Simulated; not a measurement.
# CaTiO3 (model cell, started as cubic perovskite with Ti in the octahedra): following an unstable mode, part 2 of 2

Wanted: the energy along a soft mode of CaTiO3 (model cell, started as cubic perovskite with Ti in the octahedra) and the structure at the end.

DFT PBEsol, scalar-relativistic, plane waves, PAW; PAW set soft_1.

So far. Step 5 (Energy along the mode, all amplitudes (two of the runs …): The lowest of the steps tried is at 0.32 Å, 48.3 meV/atom below the parent; the bottom of the well need not coincide with a step. Step 7 (The new phase in its own primitive cell): The largest force component left is 0.032 meV/Å and the pressure is -0.001 GPa, within the tolerances set. The cell now holds 11.09 Å³/atom. The relaxed cell has a = 5.409, c = 13.129 Å (conventional setting).

## Step 8: Modes of the new phase, k-mesh 6×6×6

A relaxed structure may still be a saddle point, so its zone-centre modes are computed. The response to a homogeneous field gives the Born charges and the dielectric tensor.

The input, input.yaml:

```yaml
crystal:
  lattice:
    - [2.704306989, 1.5613323681, 4.3763014061]
    - [-2.704306989, 1.5613323681, 4.3763014061]
    - [0.0, -3.1226647362, 4.3763014061]
  atoms:
    - { symbol: Ca, position: [0.25, 0.25, 0.25] }
    - { symbol: Ca, position: [0.75, 0.75, 0.75] }
    - { symbol: Ti, position: [0.5, 0.5, 0.5] }
    - { symbol: Ti, position: [0.0, 0.0, 0.0] }
    - { symbol: O, position: [0.6791055429, 0.25, 0.8208944571] }
    - { symbol: O, position: [0.3208944571, 0.75, 0.1791055429] }
    - { symbol: O, position: [0.1791055429, 0.3208944571, 0.75] }
    - { symbol: O, position: [0.8208944571, 0.6791055429, 0.25] }
    - { symbol: O, position: [0.25, 0.8208944571, 0.6791055429] }
    - { symbol: O, position: [0.75, 0.1791055429, 0.3208944571] }
kpoints:
  mp_grid: { grid: [6, 6, 6] }
hamiltonian:
  xc: pbesol
  pseudopotentials: { kind: paw, paw: { folder: soft_1 }, xc_functional: pbe }
scf:
  occupations: { method: fixed }
output:
  eigenvalues: true
phonons:
  method: dfpt
  dielectric: true
  rigid_motions: translations
```

Command:

```bash
$ dft run input.yaml --threads 8 --pin off --max-ram 16384MiB --backend cpu --events-out ev --progress --plain --runs-dir out
```

Elapsed: 2.4 min, on 8 threads of Intel Xeon at 2.70GHz, shared host; peak memory 2.8 GiB.

Numbers from this step:

* sum-rule residual before enforcement: 9.43e-5 eV/Å²
* miss of the charge sum rule: 0.005657 e
* estimated error of the dielectric tensor: 0.02444
* estimated error of the Born charges: 0.04234 e
* point group: -3m
* highest optical mode at the zone centre (no LO-TO term): 821.5 cm⁻¹
* lowest optical zone-centre mode: -125.0 cm⁻¹
* mean high-frequency dielectric constant: 6.282
* largest Born charge (third of the trace): 7.048 e
* top of the zone-centre spectrum with the field: 821.5 cm⁻¹

Without the LO-TO term. Patterns of degenerate modes are one choice out of their space. The modes at Γ (shares of kinetic energy by element, %) (negative means imaginary):

| mode | frequency (cm⁻¹) | symmetry | Ca % | Ti % | O % |
| --- | --- | --- | --- | --- | --- |
| 1 | -125.0 | A2u | 29 | 8 | 62 |
| 2 | -50.7 | Eg | 12 | 0 | 88 |
| 3 | -50.7 | Eg | 12 | 0 | 88 |
| 4 | 0.0 | acoustic | 29 | 35 | 35 |
| 5 | 0.0 | acoustic | 29 | 35 | 35 |
| 6 | 0.0 | acoustic | 29 | 35 | 35 |
| 7 | 78.0 | Eu | 1 | 42 | 58 |
| 8 | 78.0 | Eu | 1 | 42 | 58 |
| 9 | 113.4 | A2g | 96 | 0 | 4 |
| 10 | 169.1 | Eu | 30 | 24 | 46 |
| 11 | 169.1 | Eu | 30 | 24 | 46 |
| 12 | 173.2 | A2u | 40 | 56 | 3 |
| 13 | 242.9 | Eg | 88 | 0 | 12 |
| 14 | 242.9 | Eg | 88 | 0 | 12 |
| 15 | 280.9 | Eu | 39 | 3 | 57 |
| 16 | 280.9 | Eu | 39 | 3 | 57 |
| 17 | 293.0 | A1g | 0 | 0 | 100 |
| 18 | 349.3 | A1u | 0 | 4 | 96 |
| 19 | 411.3 | A2g | 4 | 0 | 96 |
| 20 | 422.0 | A1u | 0 | 96 | 4 |
| 21 | 432.7 | Eu | 0 | 96 | 4 |
| 22 | 432.7 | Eu | 0 | 96 | 4 |
| 23 | 459.2 | Eg | 0 | 0 | 100 |
| 24 | 459.2 | Eg | 0 | 0 | 100 |
| 25 | 497.9 | A2u | 1 | 0 | 99 |
| 26 | 511.5 | Eg | 0 | 0 | 100 |
| 27 | 511.5 | Eg | 0 | 0 | 100 |
| 28 | 546.5 | Eu | 0 | 0 | 100 |
| 29 | 546.5 | Eu | 0 | 0 | 100 |
| 30 | 821.5 | A2g | 0 | 0 | 100 |

Displacements in mode 1 (-125.0 cm⁻¹), the largest set to 1:
```
Ca1  0.00  0.00  0.76
Ca2  0.00  0.00  0.76
Ti3  0.00  0.00  0.37
Ti4  0.00  0.00  0.37
O5   0.08 -0.05 -1.00
O6   0.08 -0.05 -1.00
O7   0.00  0.09 -1.00
O8   0.00  0.09 -1.00
O9  -0.08 -0.05 -1.00
O10 -0.08 -0.05 -1.00
```

Displacements in mode 11 (169.1 cm⁻¹), the largest set to 1:
```
Ca1  0.95  0.12  0.00
Ca2  0.95  0.12  0.00
Ti3 -0.75  0.16  0.00
Ti4 -0.69 -0.34  0.00
O5  -0.36  0.67  0.87
O6  -0.36  0.67  0.87
O7   0.66 -0.10  0.13
O8   0.66 -0.10  0.13
O9  -0.51 -0.60 -1.00
O10 -0.51 -0.60 -1.00
```

Optical modes at the zone centre, without and with the macroscopic field of the longitudinal modes; each column is sorted by frequency, so a row need not hold one and the same mode. Modes with and without the field, by row:

| rank among optical modes | no field (cm⁻¹) | q along (1, 0, 0) (cm⁻¹) | q along (0, 0, 1) (cm⁻¹) |
| --- | --- | --- | --- |
| 1 | -125 | -125 | -50.7 |
| 2 | -50.7 | -50.7 | -50.7 |
| 3 | -50.7 | -50.7 | 78 |
| 4 | 78 | 78 | 78 |
| 5 | 78 | 113.4 | 113.4 |
| 6 | 113.4 | 167.3 | 135.9 |
| 7 | 169.1 | 169.1 | 169.1 |
| 8 | 169.1 | 173.2 | 169.1 |
| 9 | 173.2 | 242.9 | 242.9 |
| 10 | 242.9 | 242.9 | 242.9 |
| 11 | 242.9 | 258.1 | 280.9 |
| 12 | 280.9 | 280.9 | 280.9 |
| 13 | 280.9 | 293 | 293 |
| 14 | 293 | 349.3 | 349.3 |
| 15 | 349.3 | 411.3 | 411.3 |
| 16 | 411.3 | 414.8 | 414.6 |
| 17 | 422 | 422 | 422 |
| 18 | 432.7 | 432.7 | 432.7 |
| 19 | 432.7 | 459.2 | 432.7 |
| 20 | 459.2 | 459.2 | 459.2 |
| 21 | 459.2 | 489 | 459.2 |
| 22 | 497.9 | 497.9 | 511.5 |
| 23 | 511.5 | 511.5 | 511.5 |
| 24 | 511.5 | 511.5 | 546.5 |
| 25 | 546.5 | 546.5 | 546.5 |
| 26 | 546.5 | 779.5 | 760.4 |
| 27 | 821.5 | 821.5 | 821.5 |

Born charge (rows field, columns displacement) (e), principal values of the symmetric part by kind of site:

| atom | atoms with these values | low | middle | high | mean |
| --- | --- | --- | --- | --- | --- |
| Ca1 | 2 | 2.38 | 2.52 | 2.52 | 2.47 |
| Ti3 | 2 | 6.92 | 7.11 | 7.11 | 7.05 |
| O5 | 6 | -5.54 | -2.11 | -1.87 | -3.17 |

In full for Ca1:

```
2.52 0.00 0.00
0.00 2.52 0.00
0.00 0.00 2.38
```

High-frequency dielectric tensor:

```
6.31 0.00 0.00
0.00 6.31 0.00
0.00 0.00 6.23
```

Transverse modes; imaginary modes are left out. Lines of the infrared spectrum (strongest = 100):

| position (cm⁻¹) | label | relative intensity |
| --- | --- | --- |
| 78 | Eu | 100 |
| 113 | A2g | 0.0 |
| 169 | Eu | 2.3 |
| 173 | A2u | 13 |
| 243 | Eg | 0.0 |
| 281 | Eu | 16 |
| 293 | A1g | 0.0 |
| 349 | A1u | 0.0 |
| 411 | A2g | 0.0 |
| 422 | A1u | 0.0 |
| 433 | Eu | 5.2 |
| 459 | Eg | 0.0 |
| 498 | A2u | 14 |
| 512 | Eg | 0.0 |
| 546 | Eu | 21 |
| 822 | A2g | 0.0 |

Before it was imposed, the acoustic sum rule was missed by 9.4e-5 eV/Å² and the charge sum rule by 0.0057 e. Small misses are needed for a sound result but don't prove that mesh and cutoff are converged. The lowest optical mode is imaginary, 125.0i cm⁻¹, so the energy falls along it.

## Step 9: Summary of results

```
unstable mode of the parent                                                      : q = (-0.5, -0.5, -0.5), 208i cm⁻¹
depth at the lowest point sampled                                                : 48.3 meV/atom
largest atomic shift at that point                                               : 0.32 Å
space group reached (within 0.01 Å)                                              : R-3c
energy gained over the parent (first relaxation, on the mesh of the frozen mode) : 55.4 meV/atom
volume per atom, phase reached                                                   : 11.1 Å³
gap on the k-mesh, phase reached                                                 : 2.35 eV
lowest optical zone-centre mode, phase reached                                   : -125 cm⁻¹
highest optical mode at the zone centre (no LO-TO term), phase reached           : 822 cm⁻¹
```

Along this mode the structure falls into R-3c, 55.4 meV/atom below the parent. At the parent's cell the well is 48.27 meV/atom deep on the steps tried, with its lowest point at a shift of 0.32 Å. Relaxing atoms and cell changes the gain by +7.17 meV/atom against the lowest step (energies at zero smearing). The new phase still has an imaginary mode at the zone centre of its cell, so it is a saddle point on the way to a lower structure. Of the 4 patterns followed to their end from this parent, this one ends 3.03 meV/atom above the lowest, Imma. Each path keeps the symmetry of its pattern, so a lower phase may lie along a pattern not tried. The PAW files were made for PBE and serve the other functionals too. The starting cell was built on a prototype and not taken from a measurement, so the phase need not exist.

[Logs are printed without paths, hosts, clocks, repeated set-up lines and the standing remarks that a program may print on its own settings, such as how far it seeks lower states.]

[Hosts, paths, dates, database ids (printed as entryN), source tags and the programs' standing remarks are cut or masked in the printed files.]
